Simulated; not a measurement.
## I(V) of V(100) / 3 layers LiH / V(100)

Wanted: I(V), the biased transmission and the potential profile of V(100) / 3 layers LiH / V(100).

Program: an electronic-structure code. Level of theory: plane-wave DFT, PBE+D3(BJ), PAW files; relaxation of a short slab with its lowest layers held; PAW set soft_1, in the first sound run; inputs show where later runs differ. Results are calculated unless marked as measured.

**1. Set-up**

The cell holds 14 atoms: 8 V, 3 H and 3 Li. Its edges and angles: a = 3.026 Å, b = 3.026 Å, c = 31.694 Å, α = 90.0°, β = 90.0°, γ = 90.0°. It derives from LiH and V. Vacuum lies along c.

**2. Relaxing the junction's middle**

The distances at the junction aren't known in advance. A short slab of four layers a side finds them cheaply; its lowest layers are held. D3(BJ) dispersion is added in case the barrier binds weakly; it also acts between the metal's atoms, where it tends to overbind.

Input file input.yaml:

```yaml
crystal:
  lattice:
    - [3.026, 0.0, 0.0]
    - [0.0, 3.026, 0.0]
    - [0.0, 0.0, 31.6941971879]
  atoms:
    - { symbol: V, position: [0.5, 0.5, 0.1893091017] }
    - { symbol: V, position: [0.0, 0.0, 0.2370465469] }
    - { symbol: V, position: [0.5, 0.5, 0.2847839921] }
    - { symbol: V, position: [0.0, 0.0, 0.3325214372] }
    - { symbol: H, position: [0.0, 0.0, 0.3912166117] }
    - { symbol: Li, position: [0.5, 0.5, 0.3912166117] }
    - { symbol: H, position: [0.5, 0.5, 0.4526727246] }
    - { symbol: Li, position: [0.0, 0.0, 0.4526727246] }
    - { symbol: H, position: [0.0, 0.0, 0.5141288374] }
    - { symbol: Li, position: [0.5, 0.5, 0.5141288374] }
    - { symbol: V, position: [0.0, 0.0, 0.5728240119] }
    - { symbol: V, position: [0.5, 0.5, 0.6205614571] }
    - { symbol: V, position: [0.0, 0.0, 0.6682989022] }
    - { symbol: V, position: [0.5, 0.5, 0.7160363474] }
kpoints:
  mp_grid: { grid: [8, 8, 1] }
hamiltonian:
  xc: pbe
  dispersion: d3bj
  pseudopotentials: { kind: paw, paw: { folder: soft_1 } }
scf:
  occupations: { method: fermi_dirac, width: 0.1 }
relax:
  f_tol: 0.03
  max_steps: 80
  constraints: [{ sites: [0, 1] }]
output:
  write_potential: true
  write_density: true
  volumetric_format: npy
```

Started as:

```console
dft run input.yaml --threads 4 --pin off --max-ram 15360MiB --backend cpu --events-out ev --progress --plain --runs-dir out
```

Numbers of over 12 decimals in the logs are rounded to 6 here.

What it wrote:

```text
Warning: crystal.symmetry: narrowed to the stabiliser of the relax constraints — unitary ops 16 → 8; lowered at sites 0, 1, 12, 13 (the operations that carried what is held of a site onto what its image site leaves free; the constrained walk keeps no symmetry that its constraints do not admit)
Engine: dft, aarch64-unknown-linux-gnu
Pseudopotentials: kind: paw
Pseudopotential: V, paw, valence charge 13, recommended cutoff 420 eV (normal), soft_1/V.paw
Pseudopotential: H, paw, valence charge 1, recommended cutoff 420 eV (normal), soft_1/H.paw
Pseudopotential: Li, paw, valence charge 3, recommended cutoff 420 eV (normal), soft_1/Li.paw
Functional definition: PBE
  parameter kappa = 0.804
  parameter beta = 0.066725
  exchange = pbe_x(kappa = kappa, mu = beta*pi^2/3)
  correlation = pbe_c(beta = beta)
Crystal: 14 atoms, lattice volume = 290.213 Å³
Basis set: ecut = 420 eV, 5569 PW (Γ), exchange–correlation on 48×48×432 points (8 copies of the dense FFT grid, shifted against one another)
Bands: 72, of which v1, the nominal top of the filled ones, is band 58 counted from 1 (57 counted from 0)
Symmetry: 8 space group operations
k-points: 15 of 64
Non-local potential: V, projectors of the file, l = 0: 3, l = 1: 2, l = 2: 3, l = 3: 1
Non-local potential: H, projectors of the file, l = 0: 2, l = 1: 1
Non-local potential: Li, projectors of the file, l = 0: 3, l = 1: 2, l = 2: 1
PAW form: soft (Blöchl's): semilocal exchange-correlation on the pseudo side does not see the compensation charge
PAW one-centre angular grid: V, 590 points (default); XC on 64 Gauss nodes
PAW one-centre angular grid: H, 110 points (default); XC on 64 Gauss nodes
PAW one-centre angular grid: Li, 110 points (default); XC on 96 Gauss nodes
Initial density: superposition of atomic densities (neutral atoms: chi_scale 0, normalization atom)
Initial wavefunctions: pseudopotential atomic-orbital guess
Functional: x = pbe(κ = 0.804, μ = 0.219515), c = pbe(β = 0.066725)
SCF iter   1: F=—  HF=-23973.319869 eV  |F-HF|=—  |Δ(HF+E_count)|=         —  Δρ=9.58e-2  dr2=1.76e2  ethr=3.10e-3  ⟨swp⟩=9.5  Hψ=4675  notcnv=0
preconditioner: auto → LDOS  [metal: Δε(μ)=0.032 eV  Ē_g=3.755 eV  σ=0.100 eV  W_gap=0.08  n_scr=66 (ndim 8)  ℏωp=14.8 eV  f_vac=0.356  D(μ)=12.79/eV (n_scr^D=104)  β→1.0]
SCF iter   2: F=—  HF=-24014.978327 eV  |F-HF|=—  |Δ(HF+E_count)|=    4.17e1  Δρ=3.31e-1  dr2=3.24e3  ethr=3.10e-3  ⟨swp⟩=15.4  Hψ=11288  notcnv=0  defer=5  recentre
SCF iter   3: F=—  HF=-23967.548789 eV  |F-HF|=—  |Δ(HF+E_count)|=    4.74e1  Δρ=7.16e-2  dr2=1.05e2  ethr=3.10e-3  ⟨swp⟩=13.3  Hψ=6276  notcnv=1  defer=14
SCF iter   4: F=—  HF=-23965.354447 eV  |F-HF|=—  |Δ(HF+E_count)|=    2.19e0  Δρ=2.78e-2  dr2=9.77e0  ethr=3.10e-3  ⟨swp⟩=10.1  Hψ=3869  notcnv=0  defer=13
SCF iter   5: F=—  HF=-23964.057259 eV  |F-HF|=—  |Δ(HF+E_count)|=    1.30e0  Δρ=2.33e-2  dr2=8.68e0  ethr=3.10e-3  ⟨swp⟩=3.7  Hψ=1869  notcnv=0  defer=1
SCF iter   6: F=—  HF=-23963.640620 eV  |F-HF|=—  |Δ(HF+E_count)|=   4.17e-1  Δρ=8.00e-3  dr2=6.43e-1  ethr=3.10e-3  ⟨swp⟩=3.0  Hψ=1301  notcnv=0  defer=2
SCF iter   7: F=—  HF=-23967.284600 eV  |F-HF|=—  |Δ(HF+E_count)|=    3.64e0  Δρ=3.23e-2  dr2=1.53e2  ethr=5.55e-4  ⟨swp⟩=12.7  Hψ=5809  notcnv=0  defer=7  recentre
SCF iter   8: F=—  HF=-23965.282876 eV  |F-HF|=—  |Δ(HF+E_count)|=    2.00e0  Δρ=2.07e-2  dr2=4.52e1  ethr=5.55e-4  ⟨swp⟩=7.9  Hψ=2074  notcnv=0  defer=6
SCF iter   9: F=—  HF=-23963.606790 eV  |F-HF|=—  |Δ(HF+E_count)|=    1.68e0  Δρ=2.14e-3  dr2=2.92e-1  ethr=5.55e-4  ⟨swp⟩=6.5  Hψ=2516  notcnv=0  defer=5
SCF iter  10: F=—  HF=-23963.630085 eV  |F-HF|=—  |Δ(HF+E_count)|=   2.33e-2  Δρ=1.45e-3  dr2=1.65e-1  ethr=2.52e-4  ⟨swp⟩=2.1  Hψ=1268  notcnv=0  defer=2
SCF iter  11: F=—  HF=-23963.634222 eV  |F-HF|=—  |Δ(HF+E_count)|=   4.14e-3  Δρ=8.31e-4  dr2=1.37e-1  ethr=1.43e-4  ⟨swp⟩=1.5  Hψ=1101  notcnv=0  defer=1
SCF iter  12: F=—  HF=-23963.626578 eV  |F-HF|=—  |Δ(HF+E_count)|=   7.64e-3  Δρ=6.98e-4  dr2=1.20e-1  ethr=1.18e-4  ⟨swp⟩=1.3  Hψ=1106  notcnv=0  defer=1
SCF iter  13: F=—  HF=-23963.608465 eV  |F-HF|=—  |Δ(HF+E_count)|=   1.81e-2  Δρ=6.20e-4  dr2=6.75e-2  ethr=1.04e-4  ⟨swp⟩=1.5  Hψ=1090  notcnv=0  defer=1
SCF iter  14: F=—  HF=-23963.597088 eV  |F-HF|=—  |Δ(HF+E_count)|=   1.14e-2  Δρ=5.68e-4  dr2=5.63e-2  ethr=5.82e-5  ⟨swp⟩=1.5  Hψ=1133  notcnv=0
SCF iter  15: F=—  HF=-23963.590095 eV  |F-HF|=—  |Δ(HF+E_count)|=   6.99e-3  Δρ=5.79e-4  dr2=3.81e-2  ethr=4.85e-5  ⟨swp⟩=1.2  Hψ=1107  notcnv=0
SCF iter  16: F=—  HF=-23963.582155 eV  |F-HF|=—  |Δ(HF+E_count)|=   7.94e-3  Δρ=7.27e-4  dr2=2.22e-2  ethr=3.29e-5  ⟨swp⟩=1.5  Hψ=1151  notcnv=0
SCF iter  17: F=—  HF=-23963.577540 eV  |F-HF|=—  |Δ(HF+E_count)|=   4.61e-3  Δρ=6.12e-4  dr2=8.26e-3  ethr=1.92e-5  ⟨swp⟩=1.7  Hψ=1142  notcnv=0
SCF iter  18: F=—  HF=-23963.572271 eV  |F-HF|=—  |Δ(HF+E_count)|=   5.27e-3  Δρ=3.08e-4  dr2=7.93e-4  ethr=7.12e-6  ⟨swp⟩=2.2  Hψ=1402  notcnv=0
SCF iter  19: F=—  HF=-23963.573527 eV  |F-HF|=—  |Δ(HF+E_count)|=   1.26e-3  Δρ=1.85e-4  dr2=1.93e-4  ethr=6.83e-7  ⟨swp⟩=2.7  Hψ=1472  notcnv=0
SCF iter  20: F=—  HF=-23963.573629 eV  |F-HF|=—  |Δ(HF+E_count)|=   1.02e-4  Δρ=1.17e-4  dr2=7.92e-5  ethr=1.67e-7  ⟨swp⟩=2.3  Hψ=1457  notcnv=0
SCF iter  21: F=—  HF=-23963.573634 eV  |F-HF|=—  |Δ(HF+E_count)|=   4.81e-6  Δρ=6.33e-5  dr2=2.80e-5  ethr=6.83e-8  ⟨swp⟩=2.1  Hψ=1448  notcnv=0
SCF iter  22: F=-23963.573631 eV  HF=-23963.573634 eV  |F-HF|=3.31e-6  |Δ(HF+E_count)|=   1.98e-7  Δρ=2.71e-5  dr2=4.78e-6  ethr=1.94e-8  ⟨swp⟩=15.0  Hψ=10776  notcnv=0
SCF 1 converged in 22 iterations: F = -23963.573631 eV  dr2 = 4.78e-6
  Residual-converged pass: ⟨swp⟩=1.7  Hψ=1366  notcnv=0  max |occ|·‖R‖ = 7.1e-9 eV (tolerance 1.0e-8 eV)  dr2=4.78e-6  dr2_onsite=3.10e-7  max |Δocc| = 5.7e-9
  greatest PAW one-centre occupation: 1.000 electrons in one spin orbital (limit 2), on the Li atom at site 5 (counted from 0), in its partial waves of l = 0
relax step   1: F+E_penalty+E_count = -23963.57363101 eV  Δ(F+E_penalty+E_count) = +0.000e0 eV  max|allowed force component| = 1.108e0 eV/Å  Δτ_max = 0.0000 Å  (22 SCF iters, dr2 threshold 2.25e-5 eV, accepted)
Initial density: handed on by an earlier stage of this run
Initial wavefunctions: those handed on with the density
SCF iter   1: F=—  HF=-23964.208228 eV  |F-HF|=—  |Δ(HF+E_count)|=         —  Δρ=2.95e-2  dr2=1.08e1  ethr=3.10e-3  ⟨swp⟩=9.3  Hψ=3507  notcnv=0
preconditioner: auto → LDOS  [metal: Δε(μ)=0.027 eV  Ē_g=3.149 eV  σ=0.100 eV  W_gap=0.07  n_scr=66 (ndim 8)  ℏωp=14.8 eV  f_vac=0.374  D(μ)=14.39/eV (n_scr^D=134)  β→1.0]
[...]
SCF iter   1: F=—  HF=-23964.262664 eV  |F-HF|=—  |Δ(HF+E_count)|=         —  Δρ=3.17e-2  dr2=2.86e1  ethr=3.10e-3  ⟨swp⟩=4.8  Hψ=2838  notcnv=0
preconditioner: auto → LDOS  [metal: Δε(μ)=0.013 eV  Ē_g=3.195 eV  σ=0.100 eV  W_gap=0.03  n_scr=66 (ndim 8)  ℏωp=14.8 eV  f_vac=0.381  D(μ)=15.73/eV (n_scr^D=166)  β→1.0]
SCF iter   2: F=—  HF=-23963.974245 eV  |F-HF|=—  |Δ(HF+E_count)|=   2.88e-1  Δρ=1.31e-2  dr2=1.45e0  ethr=3.10e-3  ⟨swp⟩=2.5  Hψ=1376  notcnv=0
SCF iter   3: F=—  HF=-23963.954930 eV  |F-HF|=—  |Δ(HF+E_count)|=   1.93e-2  Δρ=9.14e-3  dr2=5.09e-1  ethr=1.25e-3  ⟨swp⟩=2.6  Hψ=1487  notcnv=0
SCF iter   4: F=—  HF=-23963.928747 eV  |F-HF|=—  |Δ(HF+E_count)|=   2.62e-2  Δρ=1.62e-3  dr2=4.31e-2  ethr=4.39e-4  ⟨swp⟩=2.2  Hψ=1495  notcnv=0
SCF iter   5: F=—  HF=-23963.929092 eV  |F-HF|=—  |Δ(HF+E_count)|=   3.45e-4  Δρ=5.54e-4  dr2=3.06e-3  ethr=3.71e-5  ⟨swp⟩=1.8  Hψ=1173  notcnv=0
SCF iter   6: F=—  HF=-23963.929436 eV  |F-HF|=—  |Δ(HF+E_count)|=   3.45e-4  Δρ=1.53e-4  dr2=1.56e-4  ethr=2.63e-6  ⟨swp⟩=2.0  Hψ=1418  notcnv=0
SCF iter   7: F=—  HF=-23963.929447 eV  |F-HF|=—  |Δ(HF+E_count)|=   1.05e-5  Δρ=1.09e-4  dr2=6.04e-5  ethr=1.34e-7  ⟨swp⟩=2.2  Hψ=1494  notcnv=0
SCF iter   8: F=-23963.929445 eV  HF=-23963.929449 eV  |F-HF|=3.43e-6  |Δ(HF+E_count)|=   1.73e-6  Δρ=2.57e-5  dr2=5.09e-6  ethr=1.31e-8  ⟨swp⟩=11.5  Hψ=9124  notcnv=0
SCF 3 converged in 8 iterations: F = -23963.929445 eV  dr2 = 5.09e-6
relax step   3: F+E_penalty+E_count = -23963.92944513 eV  Δ(F+E_penalty+E_count) = -8.358e-2 eV  max|allowed force component| = 2.937e-1 eV/Å  Δτ_max = 0.1939 Å  (8 SCF iters, dr2 threshold 1.52e-5 eV, accepted)
[...]
relax step   4: F+E_penalty+E_count = -23963.96374647 eV  Δ(F+E_penalty+E_count) = -3.430e-2 eV  max|allowed force component| = 3.104e-1 eV/Å  Δτ_max = 0.2000 Å  (8 SCF iters, dr2 threshold 1.71e-5 eV, accepted)
[...]
relax step   5: F+E_penalty+E_count = -23963.99134911 eV  Δ(F+E_penalty+E_count) = -2.760e-2 eV  max|allowed force component| = 1.275e-1 eV/Å  Δτ_max = 0.1949 Å  (8 SCF iters, dr2 threshold 3.41e-5 eV, accepted)
[...]
relax step   6: F+E_penalty+E_count = -23963.99692648 eV  Δ(F+E_penalty+E_count) = -5.577e-3 eV  max|allowed force component| = 6.047e-2 eV/Å  Δτ_max = 0.1227 Å  (9 SCF iters, dr2 threshold 2.74e-6 eV, accepted)
SCF iter   1: F=—  HF=-23964.002178 eV  |F-HF|=—  |Δ(HF+E_count)|=         —  Δρ=4.04e-3  dr2=4.48e-1  ethr=1.90e-3  ⟨swp⟩=2.0  Hψ=1538  notcnv=0
preconditioner: auto → LDOS  [metal: Δε(μ)=0.015 eV  Ē_g=3.177 eV  σ=0.100 eV  W_gap=0.04  n_scr=66 (ndim 8)  ℏωp=14.8 eV  f_vac=0.393  D(μ)=15.51/eV (n_scr^D=166)  β→1.0]
SCF iter   2: F=—  HF=-23963.997390 eV  |F-HF|=—  |Δ(HF+E_count)|=   4.79e-3  Δρ=1.23e-3  dr2=1.35e-2  ethr=3.86e-4  ⟨swp⟩=1.2  Hψ=1248  notcnv=0
SCF iter   3: F=—  HF=-23963.997775 eV  |F-HF|=—  |Δ(HF+E_count)|=   3.85e-4  Δρ=9.12e-4  dr2=5.58e-3  ethr=1.17e-5  ⟨swp⟩=2.0  Hψ=1307  notcnv=0
SCF iter   4: F=—  HF=-23963.997476 eV  |F-HF|=—  |Δ(HF+E_count)|=   2.99e-4  Δρ=2.09e-4  dr2=2.07e-4  ethr=4.81e-6  ⟨swp⟩=2.0  Hψ=1295  notcnv=0
SCF iter   5: F=—  HF=-23963.997483 eV  |F-HF|=—  |Δ(HF+E_count)|=   6.99e-6  Δρ=9.17e-5  dr2=4.98e-5  ethr=1.79e-7  ⟨swp⟩=2.5  Hψ=1480  notcnv=0
SCF iter   6: F=—  HF=-23963.997964 eV  |F-HF|=—  |Δ(HF+E_count)|=   4.81e-4  Δρ=2.34e-5  dr2=5.38e-6  ethr=4.29e-8  ⟨swp⟩=2.0  Hψ=1399  notcnv=0
SCF iter   7: F=—  HF=-23963.997964 eV  |F-HF|=—  |Δ(HF+E_count)|=   3.35e-7  Δρ=1.68e-5  dr2=1.53e-6  ethr=4.64e-9  ⟨swp⟩=2.2  Hψ=1441  notcnv=0
SCF iter   8: F=-23963.997964 eV  HF=-23963.997964 eV  |F-HF|=2.88e-8  |Δ(HF+E_count)|=   1.82e-8  Δρ=3.57e-6  dr2=6.63e-8  ethr=8.62e-11  ⟨swp⟩=9.6  Hψ=7870  notcnv=0
SCF 7 converged in 8 iterations: F = -23963.997964 eV  dr2 = 6.63e-8
relax step   7: F+E_penalty+E_count = -23963.99796443 eV  Δ(F+E_penalty+E_count) = -1.038e-3 eV  max|allowed force component| = 2.365e-2 eV/Å  Δτ_max = 0.0176 Å  (8 SCF iters, accepted)
NSCF: frozen V_eff on 15 k-points
the band table was solved once a step of the walk had ended and its energy, with any forces and stress, was formed, with the checks that follow a solve (5059 applications of the Hamiltonian). They found nothing against the state; the energy, forces and stress were not computed again (output.eigenvalues in the input reference)
WARN: The output density's exchange-correlation potential varies sharply where the density is thin. Do not read a vacuum level from v_tot or v_xc, or from such a field of the output density. On a cell that repeats whose density bears no net charge and no dipole along the vacuum's axis use v_es (v_loc + v_h of the components); under efield.dipole_correction with no amplitude use v_es + v_field, which holds any externa [...]
SCF converged after 8 iterations
Free energy (F): -23963.997964 eV
Harris-Foulkes:  -23963.997964 eV  (|F-HF|=2.88e-8)
Internal energy: -23963.485139 eV  (E = F + TS)
E sigma→0 (E₀):  -23963.741552 eV
Entropy (-TS):   -0.512825 eV (-36.630 meV/atom)
Fermi energy:    5.088181 eV
--- Per-component energies (eV) ---
  E_band       = -2615.050171
  E_kinetic    = 2449.120176
  E_local      = -120079.569066  (includes V_loc(G=0)·N_el)
  E_nonlocal   = 599.027430
  E_hartree    = 58697.985785
  E_xc         = -970.123696
  E_vxc        = -1228.328047  (∫ρ·V_xc dr)
  E_paw        = -9077.390006  (= ΣΔE_a)
  E_vpaw       = -1751.261362  (= ΣTr[D̂ρ^β])
  E_aug_tail   = 0.006098  (compensation charges beyond the density's cutoff)
  E_ewald      = 44422.533562
  E_disp       = -5.075422  (pairwise vdW)
  E_smearing   = -0.512825  (= −TS)
  E_closure    = -0.000000  (closes the sum)
  Σ components = -23963.997964   (vs F -23963.997964, Δ=0.00e0)
--- Forces (eV/Å), atoms counted from 1 ---
  atom   1  V     -0.00000000     0.00000000     0.92754933
  atom   2  V      0.00000000     0.00000000    -0.95257120
  atom   3  V     -0.00000000     0.00000000     0.00990306
  atom   4  V     -0.00000000     0.00000000     0.00850588
  atom   5  H     -0.00000000     0.00000000     0.00339778
  atom   6  Li    -0.00000000     0.00000000    -0.00119648
  atom   7  H     -0.00000000     0.00000000     0.00246567
  atom   8  Li     0.00000000     0.00000000    -0.00213288
  atom   9  H     -0.00000000     0.00000000     0.00472506
  atom  10  Li     0.00000000     0.00000000     0.00192527
  atom  11  V     -0.00000000     0.00000000     0.01789050
  atom  12  V     -0.00000000     0.00000000    -0.00460355
  atom  13  V      0.00000000     0.00000000    -0.02364599
  atom  14  V     -0.00000000     0.00000000     0.00771590
  max |Σ_I F_I| component: 7.16e-5 eV/Å
--- Band table (eV; the first three rows and the last of 15) ---
  k-point 0: bands = [... 54 lower, 5.2285, 5.2628, 5.2628, 5.4350, 5.4350, 5.4772, 5.4772, 5.4947, ... 10 higher]
  k-point 1: bands = [... 54 lower, 4.9826, 5.0472, 5.1297, 5.2418, 5.5009, 5.5089, 5.5293, 5.5706, ... 10 higher]
  k-point 2: bands = [... 54 lower, 4.5715, 4.5874, 4.9855, 5.0913, 5.2543, 5.3851, 5.4270, 5.5781, ... 10 higher]
  k-point 14: bands = [... 54 lower, 4.2516, 4.2516, 4.2993, 4.2993, 5.4356, 5.4356, 5.8470, 5.8470, ... 10 higher]
--- Relaxed structure (7 steps of the walk, 7 accepted, 0 SCFs on fresh bases) ---
  F+E_penalty+E_count = -23963.99796443 eV   max|allowed force component| = 2.365e-2 eV/Å
  atoms:
    - { symbol: V, position: [0.5, 0.5, 0.189309] }
    - { symbol: V, position: [0.0, 0.0, 0.237047] }
    - { symbol: V, position: [0.5, 0.5, 0.283154] }
    - { symbol: V, position: [0, 0.0, 0.324206] }
    - { symbol: H, position: [0, 0.0, 0.383355] }
    - { symbol: Li, position: [0.5, 0.5, 0.383651] }
    - { symbol: H, position: [0.5, 0.5, 0.442333] }
    - { symbol: Li, position: [0, 0.0, 0.442344] }
    - { symbol: H, position: [0, 0.0, 0.501342] }
    - { symbol: Li, position: [0.5, 0.5, 0.501023] }
    - { symbol: V, position: [0, 0.0, 0.560447] }
    - { symbol: V, position: [0.5, 0.5, 0.601347] }
    - { symbol: V, position: [0, 0.0, 0.649046] }
    - { symbol: V, position: [0.5, 0.5, 0.690012] }
```

Elapsed: 86 s, on 4 threads of Arm Neoverse V1, shared host; peak memory 0.86 GiB.

This run has no spin polarisation, although V can carry a moment.

Relaxation path:

```csv
step,energy less that of the first step (eV),largest force component (eV/Å)
1,0.0000,1.1081
2,-0.2722,0.4937
3,-0.3558,0.2937
4,-0.3901,0.3104
5,-0.4177,0.1275
6,-0.4233,0.0605
7,-0.4243,0.0236
```

The atoms that moved most (Å):

```csv
atom,dx,dy,dz,length
V14,0.000,0.000,-0.825,0.825
V13,0.000,0.000,-0.610,0.610
V12,0.000,0.000,-0.609,0.609
Li10,0.000,0.000,-0.415,0.415
H9,0.000,0.000,-0.405,0.405
V11,0.000,0.000,-0.392,0.392
H7,0.000,0.000,-0.328,0.328
Li8,0.000,0.000,-0.327,0.327
```

This step gave:

```
free energy             : -23963.9980 eV
energy at zero smearing : -23963.7416 eV
Fermi energy            : 5.088 eV
```

The largest force component on a free atom ends at 0.024 eV/Å, under the tolerance of 0.03, after 7 steps.

(Part 1 of 2 ends here.)

[Logs are printed without paths, hosts, clocks, repeated set-up lines and the standing remarks that a program may print on its own settings, such as how far it seeks lower states.]

[Hosts, paths, dates, database ids (printed as entryN), source tags and the programs' standing remarks are cut or masked in the printed files.]
